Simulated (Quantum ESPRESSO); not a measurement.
# Carriers in SnI2 (invented, fluorite type)

Aim: where do the bands of SnI2 (invented, fluorite type) have their extrema, how heavy are electrons and holes, and what Seebeck coefficient follows?

Main program and level: Quantum ESPRESSO 7.5; DFT PBEsol, scalar-relativistic, plane waves, PseudoDojo norm-conserving pseudopotentials.

**1. Starting point**

It takes space group Fm-3m (No. 225, cubic). Conventional cell: a = 7.566 Å, b = 7.566 Å, c = 7.566 Å, α = 90.00°, β = 90.00°, γ = 90.00°. Nearest to Sn lie 8 I at 3.28 Å. Nearest to I lie 4 Sn at 3.28 Å. Farther neighbours and most contacts between anions are not listed.

**2. A first look on a coarse mesh**

A cheap first run: it tells metal from semiconductor and sets the mesh and the occupations of what follows.

probe.in

```
&CONTROL
  calculation = 'scf'
  prefix      = 'x'
  outdir      = './tmp'
  pseudo_dir  = './pseudo'
  tprnfor     = .true.
  tstress     = .true.
  verbosity   = 'high'
/
&SYSTEM
  ibrav       = 0
  nat         = 3
  ntyp        = 2
  ecutwfc     = 72.0
  occupations = 'smearing'
  smearing    = 'gaussian'
  degauss     = 0.01
/
&ELECTRONS
  conv_thr         = 1.0d-07
  mixing_beta      = 0.7
  electron_maxstep = 100
/
ATOMIC_SPECIES
 Sn    118.7100  Sn.upf
 I     126.9045  I.upf
CELL_PARAMETERS angstrom
     0.000000000    3.782800000    3.782800000
     3.782800000    0.000000000    3.782800000
     3.782800000    3.782800000    0.000000000
ATOMIC_POSITIONS crystal
 Sn     0.000000000   0.000000000   0.000000000
 I      0.250000000   0.250000000   0.250000000
 I      0.750000000   0.750000000   0.750000000
K_POINTS automatic
 4 4 4 0 0 0
```

Launch:

```
$ OMP_NUM_THREADS=1 mpirun -n 4 pw.x -nk 4 -in probe.in > probe.out
```

Output:

```text
Program PWSCF v.7.5

     This program is part of the open-source Quantum ESPRESSO suite
     for quantum simulation of materials; please cite
         "P. Giannozzi et al., J. Phys.:Condens. Matter 21 395502 (2009);
         "P. Giannozzi et al., J. Phys.:Condens. Matter 29 465901 (2017);
         "P. Giannozzi et al., J. Chem. Phys. 152 154105 (2020);
     in publications or presentations arising from this work. More details at

     Message from routine setup:
     using ibrav=0 with symmetry is DISCOURAGED, use correct ibrav instead

     G-vector sticks info
     --------------------
     sticks:   dense  smooth     PW     G-vecs:    dense   smooth      PW
     Sum        2053    2053    571                60375    60375    8873

     Using Slab Decomposition

     bravais-lattice index     =            0
     lattice parameter (alat)  =      10.1094  a.u.
     unit-cell volume          =     730.5782 (a.u.)^3
     number of atoms/cell      =            3
     number of atomic types    =            2
     number of electrons       =        28.00
     number of Kohn-Sham states=           18
     kinetic-energy cutoff     =      72.0000  Ry
     charge density cutoff     =     288.0000  Ry
     scf convergence threshold =      1.0E-07
     mixing beta               =       0.7000
     number of iterations used =            8  plain     mixing
     Exchange-correlation= PBESOL
                           (   1   4  10   8   0   0   0)

     celldm(1)=  10.109443  celldm(2)=   0.000000  celldm(3)=   0.000000
     celldm(4)=   0.000000  celldm(5)=   0.000000  celldm(6)=   0.000000

     crystal axes: (cart. coord. in units of alat)
               a(1) = (   0.000000   0.707107   0.707107 )
               a(2) = (   0.707107   0.000000   0.707107 )
               a(3) = (   0.707107   0.707107   0.000000 )

     reciprocal axes: (cart. coord. in units 2 pi/alat)
               b(1) = ( -0.707107  0.707107  0.707107 )
               b(2) = (  0.707107 -0.707107  0.707107 )
               b(3) = (  0.707107  0.707107 -0.707107 )

     PseudoPot. # 1 for Sn read from file:
     ./pseudo/Sn.upf
     Pseudo is Norm-conserving + core correction, Zval = 14.0
     Using radial grid of 1628 points,  6 beta functions with:
                l(1) =   0
                l(2) =   0
                l(3) =   1
                l(4) =   1
                l(5) =   2
                l(6) =   2

     PseudoPot. # 2 for I  read from file:
     ./pseudo/I.upf
     Pseudo is Norm-conserving + core correction, Zval =  7.0
     Using radial grid of 1182 points,  6 beta functions with:
                l(1) =   0
                l(2) =   0
                l(3) =   1
                l(4) =   1
                l(5) =   2
                l(6) =   2

     atomic species   valence    mass     pseudopotential
     Sn               14.00   118.71000     Sn( 1.00)
     I                 7.00   126.90450     I ( 1.00)

     48 Sym. Ops., with inversion, found

                                    s                        frac. trans.

      isym =  1     identity

 cryst.   s( 1) = (     1          0          0      )
                  (     0          1          0      )
                  (     0          0          1      )

 cart.    s( 1) = (  1.0000000 -0.0000000  0.0000000 )
                  ( -0.0000000  1.0000000  0.0000000 )
                  ( -0.0000000  0.0000000  1.0000000 )

      isym =  2     180 deg rotation - cart. axis [0,0,1]

 cryst.   s( 2) = (     0          1         -1      )
                  (     1          0         -1      )
                  (     0          0         -1      )

 cart.    s( 2) = ( -1.0000000  0.0000000  0.0000000 )
                  (  0.0000000 -1.0000000  0.0000000 )
                  (  0.0000000 -0.0000000  1.0000000 )

      isym =  3     180 deg rotation - cart. axis [0,1,0]

 cryst.   s( 3) = (     0         -1          1      )
                  (     0         -1          0      )
                  (     1         -1          0      )

 cart.    s( 3) = ( -1.0000000 -0.0000000 -0.0000000 )
                  (  0.0000000  1.0000000 -0.0000000 )
                  (  0.0000000  0.0000000 -1.0000000 )

      isym =  4     180 deg rotation - cart. axis [1,0,0]

 cryst.   s( 4) = (    -1          0          0      )
                  (    -1          0          1      )
                  (    -1          1          0      )

 cart.    s( 4) = (  1.0000000  0.0000000 -0.0000000 )
                  ( -0.0000000 -1.0000000 -0.0000000 )
                  ( -0.0000000 -0.0000000 -1.0000000 )

      isym =  5     180 deg rotation - cart. axis [1,1,0]

 cryst.   s( 5) = (    -1          0          1      )
[...]
cart.    s( 5) = ( -0.0000000  1.0000000 -0.0000000 )
[...]
isym =  6     180 deg rotation - cart. axis [1,-1,0]

 cryst.   s( 6) = (     0         -1          0      )
[...]
cart.    s( 6) = (  0.0000000 -1.0000000 -0.0000000 )
[...]
isym =  7      90 deg rotation - cart. axis [0,0,-1]

 cryst.   s( 7) = (     0          1          0      )
[...]
cart.    s( 7) = (  0.0000000  1.0000000  0.0000000 )
[...]
isym =  8      90 deg rotation - cart. axis [0,0,1]

 cryst.   s( 8) = (     1          0         -1      )
[...]
cart.    s( 8) = ( -0.0000000 -1.0000000  0.0000000 )
[...]
isym =  9     180 deg rotation - cart. axis [1,0,1]

 cryst.   s( 9) = (    -1          1          0      )
[...]
cart.    s( 9) = (  0.0000000  0.0000000  1.0000000 )
[...]
isym = 10     180 deg rotation - cart. axis [-1,0,1]

 cryst.   s(10) = (     0          0         -1      )
[...]
cart.    s(10) = ( -0.0000000  0.0000000 -1.0000000 )
[...]
isym = 11      90 deg rotation - cart. axis [0,1,0]

 cryst.   s(11) = (     0          0          1      )
[...]
cart.    s(11) = ( -0.0000000 -0.0000000  1.0000000 )
[...]
isym = 12      90 deg rotation - cart. axis [0,-1,0]

 cryst.   s(12) = (     1         -1          0      )
[...]
cart.    s(12) = (  0.0000000 -0.0000000 -1.0000000 )
[...]
isym = 13     180 deg rotation - cart. axis [0,1,1]

 cryst.   s(13) = (     1          0          0      )
[...]
cart.    s(13) = ( -1.0000000  0.0000000 -0.0000000 )
[...]
6.9697  10.6603

     occupation numbers
     1.0000   1.0000   1.0000   1.0000   1.0000   1.0000   1.0000   1.0000
     1.0000   1.0000   1.0000   1.0000   1.0000   1.0000   0.0000   0.0000
     0.0000   0.0000

          k = 0.1768 0.1768-0.1768 (  7558 PWs)   bands (ev):

   -15.7783 -15.7771 -15.7771 -15.7762 -15.7762  -7.3819  -6.1555  -0.4373
     2.4762   2.5123   2.5123   3.5607   3.5607   4.9163   7.5238   7.5238
     7.6378  11.7210

     occupation numbers
     1.0000   1.0000   1.0000   1.0000   1.0000   1.0000   1.0000   1.0000
     1.0000   1.0000   1.0000   1.0000   1.0000   1.0000   0.0000   0.0000
     0.0000   0.0000

          k =-0.3536-0.3536 0.3536 (  7570 PWs)   bands (ev):

   -15.7792 -15.7771 -15.7771 -15.7756 -15.7756  -6.7753  -6.7289  -1.0783
     2.4813   2.4813   2.6308   3.2740   3.2740   5.2352   8.3865   8.3865
     9.2896  11.4594

     occupation numbers
     1.0000   1.0000   1.0000   1.0000   1.0000   1.0000   1.0000   1.0000
     1.0000   1.0000   1.0000   1.0000   1.0000   1.0000   0.0000   0.0000
     0.0000   0.0000

          k = 0.3536 0.0000 0.0000 (  7563 PWs)   bands (ev):

   -15.7792 -15.7766 -15.7764 -15.7764 -15.7761  -7.3213  -6.1605  -0.7686
     1.8080   1.8080   3.7784   3.8619   4.4697   4.4697   6.6610   8.1879
     8.1879  11.1848

     occupation numbers
     1.0000   1.0000   1.0000   1.0000   1.0000   1.0000   1.0000   1.0000
     1.0000   1.0000   1.0000   1.0000   1.0000   1.0000   0.0000   0.0000
     0.0000   0.0000

          k =-0.1768-0.5303 0.5303 (  7542 PWs)   bands (ev):

[...]
8.7780  11.2069

     occupation numbers
[...]
0.0000   0.0000

          k = 0.0000-0.3536 0.3536 (  7542 PWs)   bands (ev):

[...]
8.8944  10.8079

     occupation numbers
[...]
0.0000   0.0000

          k =-0.7071 0.0000 0.0000 (  7488 PWs)   bands (ev):

   -15.7810 -15.7768 -15.7758 -15.7754 -15.7754  -6.9240  -6.3624  -1.8309
     1.3293   1.3293   3.6375   4.9825   4.9825   5.4058   7.1675   9.2761
     9.2761  10.8926

     occupation numbers
     1.0000   1.0000   1.0000   1.0000   1.0000   1.0000   1.0000   1.0000
     1.0000   1.0000   1.0000   1.0000   1.0000   1.0000   0.0000   0.0000
     0.0000   0.0000

          k =-0.7071 0.3536 0.0000 (  7520 PWs)   bands (ev):

   -15.7782 -15.7782 -15.7766 -15.7761 -15.7754  -6.6640  -6.6640  -1.8018
     1.0864   2.7014   2.7014   4.1914   5.1454   5.2214   8.1999   8.6507
     8.6507  11.7344

     occupation numbers
     1.0000   1.0000   1.0000   1.0000   1.0000   1.0000   1.0000   1.0000
     1.0000   1.0000   1.0000   1.0000   1.0000   1.0000   0.0000   0.0000
     0.0000   0.0000

     the Fermi energy is     6.0083 ev

!    total energy              =    -209.14576401 Ry
     estimated scf accuracy    <          2.4E-09 Ry
     smearing contrib. (-TS)   =      -0.00000000 Ry
     internal energy E=F+TS    =    -209.14576401 Ry

     The total energy is F=E-TS. E is the sum of the following terms:
     one-electron contribution =     -78.98769720 Ry
     hartree contribution      =      53.01730541 Ry
     xc contribution           =     -59.43521234 Ry
     ewald contribution        =    -123.74015988 Ry

     convergence has been achieved in   7 iterations

     Forces acting on atoms (cartesian axes, Ry/au):

     atom    1 type  1   force =     0.00000000    0.00000000    0.00000000
     atom    2 type  2   force =    -0.00000000    0.00000000   -0.00000000
     atom    3 type  2   force =    -0.00000000   -0.00000000    0.00000000
     The non-local contrib.  to forces
     atom    1 type  1   force =    -0.00000000   -0.00000000    0.00000000
     atom    2 type  2   force =     0.00000000   -0.00000000    0.00000000
     atom    3 type  2   force =    -0.00000000    0.00000000   -0.00000000
     The ionic contribution  to forces
     atom    1 type  1   force =    -0.00000000   -0.00000000   -0.00000000
     atom    2 type  2   force =    -0.00000000    0.00000000   -0.00000000
     atom    3 type  2   force =     0.00000000   -0.00000000   -0.00000000
     The local contribution  to forces
     atom    1 type  1   force =     0.00000000    0.00000000    0.00000000
     atom    2 type  2   force =     0.00000000   -0.00000000    0.00000000
     atom    3 type  2   force =     0.00000000   -0.00000000    0.00000000
     The core correction contribution to forces
     atom    1 type  1   force =     0.00000000    0.00000000   -0.00000000
     atom    2 type  2   force =    -0.00000000   -0.00000000    0.00000000
     atom    3 type  2   force =    -0.00000000   -0.00000000    0.00000000
     The Hubbard contrib.    to forces
     atom    1 type  1   force =     0.00000000    0.00000000    0.00000000
     atom    2 type  2   force =     0.00000000    0.00000000    0.00000000
     atom    3 type  2   force =     0.00000000    0.00000000    0.00000000
     The SCF correction term to forces
     atom    1 type  1   force =     0.00000000   -0.00000000   -0.00000000
     atom    2 type  2   force =     0.00000000   -0.00000000    0.00000000
     atom    3 type  2   force =    -0.00000000    0.00000000    0.00000000

     Total force =     0.000000     Total SCF correction =     0.000000

     Computing stress (Cartesian axis) and pressure

          total   stress  (Ry/bohr**3)                   (kbar)     P=       17.68
   0.00012022   0.00000000   0.00000000           17.68        0.00        0.00
   0.00000000   0.00012022   0.00000000            0.00       17.68        0.00
   0.00000000   0.00000000   0.00012022            0.00        0.00       17.68

     kinetic stress (kbar)  14305.56     -0.00     -0.00
                               -0.00  14305.56     -0.00
                               -0.00     -0.00  14305.56

     local   stress (kbar)  -2133.89      0.00     -0.00
                                0.00  -2133.89     -0.00
                               -0.00     -0.00  -2133.89

     nonloc. stress (kbar)  -4817.14     -0.00     -0.00
                               -0.00  -4817.14     -0.00
                               -0.00     -0.00  -4817.14

     hartree stress (kbar)   3558.42     -0.00      0.00
                               -0.00   3558.42      0.00
                                0.00      0.00   3558.42

     exc-cor stress (kbar)   4301.85     -0.00      0.00
                               -0.00   4301.85      0.00
                                0.00      0.00   4301.85

     corecor stress (kbar)  -6891.91     -0.00      0.00
                               -0.00  -6891.91      0.00
                                0.00      0.00  -6891.91

     ewald   stress (kbar)  -8305.20      0.00      0.00
                                0.00  -8305.20      0.00
                                0.00      0.00  -8305.20

     hubbard stress (kbar)      0.00      0.00      0.00
                                0.00      0.00      0.00
                                0.00      0.00      0.00

     DFT-D   stress (kbar)      0.00      0.00      0.00
[...]
XDM     stress (kbar)      0.00      0.00      0.00
[...]
dft-nl  stress (kbar)      0.00      0.00      0.00
                                0.00      0.00      0.00
                                0.00      0.00      0.00

     TS-vdW  stress (kbar)      0.00      0.00      0.00
                                0.00      0.00      0.00
                                0.00      0.00      0.00

     MDB     stress (kbar)      0.00      0.00      0.00
                                0.00      0.00      0.00
                                0.00      0.00      0.00

     3D-RISM stress (kbar)      0.00      0.00      0.00
                                0.00      0.00      0.00
                                0.00      0.00      0.00

     Writing all to output data dir ./tmp/x.save/ :
     XML data file, charge density, pseudopotentials, collected wavefunctions

   JOB DONE.
```

Run time: 6.8 s. Hardware: 4 MPI ranks of Arm Neoverse V1, shared host; peak memory 0.11 GiB; 27 s of CPU time.

A gap read on the k-mesh alone can miss the band edges.

This step gave:

- free energy: -2845.5731 eV
- energy per atom: -948.5244 eV
- volume per atom: 36.09 Å³
- pressure: 1.768 GPa
- gap on the ground-state mesh: 1.255 eV

The cell starts compressed (1.8 GPa), and the mesh shows a gap of 1.26 eV.

[end of part 1 of 6]

[Launcher and loader lines and one remark on files are left out of these logs.]

[Logs are printed without paths, hosts, clocks, repeated set-up lines and the standing remarks that a program may print on its own settings, such as how far it seeks lower states.]

[Hosts, paths, dates, database ids (printed as entryN), source tags and the programs' standing remarks are cut or masked in the printed files.]
